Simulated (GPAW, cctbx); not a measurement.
# TiPd3: what bonding does to one electron reflection, worked out

TiPd3, Pm-3m (no. 221), a = 3.9250 Å, b = 3.9250 Å, c = 3.9250 Å, α = 90.00°, β = 90.00°, γ = 90.00°.

| atom | mult. | x | y | z |
| --- | --- | --- | --- | --- |
| Pd1 | 3 | 0 | 1/2 | 1/2 |
| Ti1 | 1 | 0 | 0 | 0 |

The structure was built from the Cu3Au structure type, with a starting volume within about 10 % of a database entry's, and then relaxed; it need not be the stable form.

A DFT run (GPAW, PBE, 450 eV, 6×6×6 k-points, Fermi–Dirac width 0.1 eV) gives the static X-ray structure factor of 010 as 22.927 e for the conventional cell; superposed free atoms give 23.169 e. **Problem.** Find the Fourier component V of the crystal potential and the two-beam extinction distance at 80 kV in both cases, then the holographic phase shift per nanometre.

**1. Geometry**

The cell volume is Ω = 60.47 Å³ and d(010) = 3.9250 Å, so g = 1/d = 0.2548 Å⁻¹.

**2. The nuclei**

Electrons feel nuclei as well as electrons, so the nuclear charges are summed with the same phases.

Phase sums Σ exp(2πi h·x), turned so that the total is real and positive: Pd +1.000, Ti -1.000. Then F_Z = 46 × (+1.000) + 22 × (-1.000) = 24.00 e. The electron term has the same sign for this reflection.

**3. Mott–Bethe**

Poisson's equation, term by term, gives V = (e/4πε₀)(F_Z − F)/(πΩg²), with e/4πε₀ = 14.3996 V Å.

The prefactor is 14.3996 × 3.9250²/(π × 60.47) = 1.16780 V per electron. Free atoms: (24.00 − 23.169) × 1.16780 = 0.970 V. Crystal: (24.00 − 22.927) × 1.16780 = 1.253 V. F changes by -1.04 % and V by +29.1 %: the same 0.24 e is measured against F_Z − F = 0.8 e in place of F = 23.2 e.

**4. Extinction distance**

In the two-beam case ξ = 1/(λU) with U = 2γm₀eV/h², that is ξ = 150.41 V Å²/(γλV).

At 80 kV, λ = 0.04176 Å and γ = 1.1566. Free atoms: ξ = 3209 Å. Crystal: ξ = 2486 Å. The thickness fringes go as sin²(πt/ξ), so the two patterns slip by a quarter of a period when t|1/ξ₁ − 1/ξ₀| = 1/4, at t ≈ 276 nm. Thermal motion, absorption and many-beam coupling, left out here, change a real pattern.

**5. Phase shift**

A slab run (normal [001], unrelaxed) gives a mean inner potential of 24.87 V; free atoms give 25.50 V. The phase shift is φ = C_E V₀ t, with C_E = (2π/λE)(E + m₀c²)/(E + 2m₀c²).

C_E = 10.087 × 10⁻³ rad/(V nm). The shift is 0.2509 rad/nm in the crystal and 0.2572 rad/nm for free atoms. A sample 50 nm thick gives φ = 12.54 rad; read with the free-atom value it would seem 48.8 nm thick.

**6. Answer**

V(010) is 1.25 V against 0.97 V, and ξ is 2486 against 3209 Å. The phase shift is 0.251 rad/nm, and free atoms would misjudge a thickness by -2 %. Limits: static atoms, two beams.

Wall times in the study that this comes from, which may hold more runs than are used here (TiPd3), on shared hosts:

| program | run | level | atoms | k-mesh | cutoff | hardware | wall time |
| --- | --- | --- | --- | --- | --- | --- | --- |
| GPAW | relaxation | PBE | 4 | 5×5×5 | 570 eV | 4 MPI ranks of Arm Neoverse N1 | 48 s |
| GPAW | SCF and density | PBE | 4 | 6×6×6 | 450 eV | 4 MPI ranks of Arm Neoverse N1 | 19 s |
| cctbx | structure factors | – | – | – | – | 1 thread of Arm Neoverse N1 | 0.4 s |
| GPAW | slab of the crystal | PBE | – | 5×5×1 | 450 eV | 4 MPI ranks of Arm Neoverse N1 | 4.5 min |

Each time is that of one step. Some steps read the files of earlier runs, which need not all be listed here.
